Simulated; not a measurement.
Entries from a set of simulations; values are calculated unless marked as measured.

**Generalised stacking fault on (110) of a KCl-RbCl solid solution (80 atoms): cost and accuracy of settings**

The cell holds 80 atoms: 13 Rb, 40 Cl and 27 K. Cell: a = 7.339 Å, b = 10.379 Å, c = 26.077 Å, α = 90.0°, β = 87.3°, γ = 90.0°. It derives from KCl and RbCl. CsCl-type KCl (a = 3.6697 A), cell with z along [110], 2 x 2 x 5 periods; the third cell vector is tilted by 0.333 of [001] and lengthened by 0.1 A, so the cell holds one fault; displaced by a Gaussian of 0.01 A; 13 of 40 K sites given to Rb at random (lattice constant by Vegard's rule between KCl and RbCl). The structure's axis is c.

- method: Kohn-Sham DFT, PBE, PAW (set soft_2), plane waves (and 2 further levels or steps)
- program: unnamed code
- settings of one run: cutoff 420 eV, 2×1×1 k-mesh, Fermi-Dirac occupations, smearing width 0.025 eV
- cost: 6 runs, 5.8 min in all on 8 threads of Arm Neoverse V2, shared host (the runs of this entry)
- notes: At 80 atoms the run with support functions low takes roughly 1.8 times the time of plane waves (whose run also made extra analyses, so the like-for-like ratio is larger), in 15 SCF cycles against 6. The geometry was built by rule, was displaced at random and isn’t relaxed at this level: its force components are 0.20 eV/Å r.m.s. The host structure and its lattice constant were typed by rule, without a check against the phase diagram.
- free energy per atom: -1591.5078 eV/atom
- density: 3 g/cm³
- pressure: 5.313 GPa
- r.m.s. force component: 0.2044 eV/Å
- spacing of highest filled and lowest empty level: 5.538 eV
- wall time of the 6 DFT runs: 5.8 min

Tightening the reference moves its forces by 0.0094 % with a cutoff of 500 eV, within the tolerance. No finished run tests a denser k-mesh on its own, so convergence there is open. Of the other numerical variants, scf.mixing.algorithm = "anderson", scf.mixing.beta = 0.5, scf.mixing.ndim = 2 and scf.mixing.preconditioner = "kerker_dos" (0.0064 %) and support functions low (0.10 %) stay within 1 % of the reference. The change to norm-conserving potentials (850 eV) moves the forces by 0.15 meV/Å r.m.s. (0.074 %).

[Hosts, paths, dates, database ids (printed as entryN), source tags and the programs' standing remarks are cut or masked in the printed files.]
